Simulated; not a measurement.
# Settings and their price: Zr2CO2 MXene, 4 layers (80 atoms)

The cell holds 80 atoms: 16 C, 32 Zr and 32 O. Cell: a = 6.752 Å, b = 6.752 Å, c = 40.780 Å, α = 90.0°, β = 90.0°, γ = 120.0°. It derives from Zr2CO2 (Zr2CO2 MXene). 4 layers of Zr2CO2 MXene (a = 3.31 Å), 2 x 2 cells, biaxial strain +2 %, every second layer slid by 0.833 of a1 + 2 a2; facing planes 2.84, 2.72, 2.82 Å apart; 14 Å of vacuum. Regions: layer 1, 20 atoms (4 C, 8 Zr and 8 O); layer 2, 20 atoms (4 C, 8 Zr and 8 O); layer 3, 20 atoms (4 C, 8 Zr and 8 O); layer 4, 20 atoms (4 C, 8 Zr and 8 O). Vacuum lies along c.

Geometry: as built.

Reference run: Kohn-Sham DFT, PBE+D4, PAW (set soft_2), plane waves, cutoff 420 eV, k-mesh 2×2×1, fermi-dirac smearing of 0.025 eV.

| Property | Result |
| --- | --- |
| r.m.s. force component | 0.4222 eV/Å |
| gap (highest filled to lowest empty level) | 0.8014 eV |
| SCF cycles | 12 |
| time | 3.2 min on 4 threads of Arm Neoverse V1, shared host |

Variants, in no order:
A. Γ point alone
B. support functions medium
C. cutoff 300 eV

**Question.** Rank the variants by how far their forces lie from the reference's, least first.

B, C, A.

| variant | Δ force, r.m.s. (meV/Å) | share of r.m.s. force (%) |
| --- | --- | --- |
| B. support functions medium | 0.833 | 0.197 |
| C. cutoff 300 eV | 27.2 | 6.45 |
| A. Γ point alone | 175 | 41.5 |

The cell is under 6 Å thick along two periodic directions, so every atom has periodic images of itself close by, which move with it and show among its neighbours and in g(r).

[Hosts, paths, dates, database ids (printed as entryN), source tags and the programs' standing remarks are cut or masked in the printed files.]
